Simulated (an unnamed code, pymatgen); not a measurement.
# What cell gives these lines?

A single-phase powder gives the lines below with Mo Kα (mean) X-rays, λ = 0.71073 Å. It contains Pb, Ni and Be.

Simulated with pymatgen: kinematic powder X-ray diffraction, neutral independent atoms without anomalous dispersion, Lorentz-polarisation factor of an unpolarised beam without monochromator; no thermal factor. Listed are lines of intensity 0.1 or more between 0° and 50°, the first 28.

```tsv
2θ (°)	d (Å)	I
9.576	4.2573	36.0
11.856	3.4407	0.1
15.262	2.6760	100.0
16.626	2.4580	13.3
19.220	2.1287	61.1
20.469	2.0000	52.8
23.842	1.7204	12.0
25.517	1.6091	7.0
25.746	1.5950	6.8
28.222	1.4576	37.0
29.004	1.4191	3.1
29.208	1.4094	6.0
30.804	1.3380	30.1
31.433	1.3119	15.1
33.615	1.2290	12.4
35.031	1.1808	2.9
35.203	1.1752	5.7
35.763	1.1574	0.3
37.107	1.1168	15.7
37.434	1.1074	7.6
37.885	1.0947	2.9
39.010	1.0643	6.8
39.988	1.0393	7.0
40.913	1.0168	0.1
41.214	1.0097	0.1
41.631	1.0000	11.9
42.673	0.9767	1.6
42.819	0.9735	3.2
```

Find the lattice, the cell and the symmetry.

A cell with hexagonal axes accounts for every line: 1/d² = 4(h² + hk + k²)/(3a²) + l²/c². Least squares over the listed lines gives 4/(3a²) = 0.055174 and 1/c² = 0.084470 Å⁻².

| 2θ (°) | 1/d² obs | hkl | 1/d² calc |
| --- | --- | --- | --- |
| 9.576 | 0.05517 | 100 | 0.05517 |
| 11.856 | 0.08446 | 001 | 0.08447 |
| 15.262 | 0.13964 | 101 | 0.13964 |
| 16.626 | 0.16553 | 110 | 0.16552 |
| 19.220 | 0.22069 | 200 | 0.22069 |
| 20.469 | 0.24999 | 111 | 0.24999 |
| 23.842 | 0.33787 | 002 | 0.33788 |
| 25.517 | 0.38620 | 210 | 0.38622 |
| 25.746 | 0.39305 | 102 | 0.39305 |
| 28.222 | 0.47068 | 211 | 0.47068 |
| 29.004 | 0.49655 | 300 | 0.49656 |
| 29.208 | 0.50341 | 112 | 0.50340 |
| 30.804 | 0.55856 | 202 | 0.55857 |
| 31.433 | 0.58103 | 301 | 0.58103 |

(The table shows the first 14 lines; the rest index alike.) Cell: a = 4.9159 Å, c = 3.4407 Å; volume 72.0 Å³.

In the true structure no condition holds for general hkl: the lattice is primitive. The space group sets no further condition on zones or rows. Absences alone leave P3, P-3, P312, P321, P3m1, P31m, P-31m, P-3m1, P6, P-6, P6/m, P622, P6mm, P-6m2, P-62m and P6/mmm; intensities must choose among them.

The lines alone don't give the cell's content. In the model, 1 formula unit of Be2Ni3Pb fills the cell, 12.0 Å³ a site, density 9.25 g/cm³.

Structure used (Be2Ni3Pb, P6/mmm (no. 191)):

```csv
site,atom,x,y,z
1a,Pb,0,0,0
3g,Ni,0,1/2,1/2
2c,Be,2/3,1/3,0
```

The structure is made up (other elements in a known structure type) and was relaxed with DFT (PBEsol) in that symmetry; it need not be stable.

Measured cost of the runs behind these results (Be2Ni3Pb), all on 4 threads of Arm Neoverse V1, shared host:

| program | run | level | atoms | k-mesh | cutoff | wall time |
| --- | --- | --- | --- | --- | --- | --- |
| pymatgen | X-ray powder pattern | – | – | – | – | 1.5 s |
| unnamed code | cell relaxation | PBEsol, spin-polarised | 6 | 7×7×7 | 420 eV | 30 s |

[Logs are printed without paths, hosts, clocks, repeated set-up lines and the standing remarks that a program may print on its own settings, such as how far it seeks lower states.]

[A formula made up here can match a known compound.]
